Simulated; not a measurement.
Records of electronic-structure calculations.

```
! title: A hypothetical structure for NaRhSO
! method: DFT, PBE, plane-wave PAW, files of the set soft_1, scalar-relativistic, no spin, cell and ions relaxed at zero pressure; PAW set soft_1 (and 1 further level or step)
! program: unnamed code
! settings of one run: cutoff 420 eV, 10×10×10 k-mesh, Fermi-Dirac occupations, smearing width 0.05 eV, PAW set soft 1
! cost: 2 runs, 45 s in all on 4 threads of Intel Xeon Platinum 8259CL at 2.50GHz (Skylake/Cascade Lake), shared host (the runs of this entry)
! notes: This run has no spin polarisation, although Rh can carry a moment. The runs have no spin, and magnetism wasn’t tested.
! space group, relaxed: R3m
! conventional cell: a = 3.440, b = 3.440, c = 18.880 Å; α = 90.0°, β = 90.0°, γ = 120.0°
! volume per atom: 16.12 Å³ (guess 13.59)
CELL_PARAMETERS angstrom
1.71978 0.99292 6.29336
-1.71978 0.99292 6.29336
0.00000 -1.98583 6.29336
ATOMIC_POSITIONS crystal
Rh 0.99699 0.99699 0.99699
S 0.72255 0.72255 0.72255
Na 0.16321 0.16321 0.16321
O 0.27681 0.27681 0.27681
```

[Logs are printed without paths, hosts, clocks, repeated set-up lines and the standing remarks that a program may print on its own settings, such as how far it seeks lower states.]

[Hosts, paths, dates, database ids (printed as entryN), source tags and the programs' standing remarks are cut or masked in the printed files.]
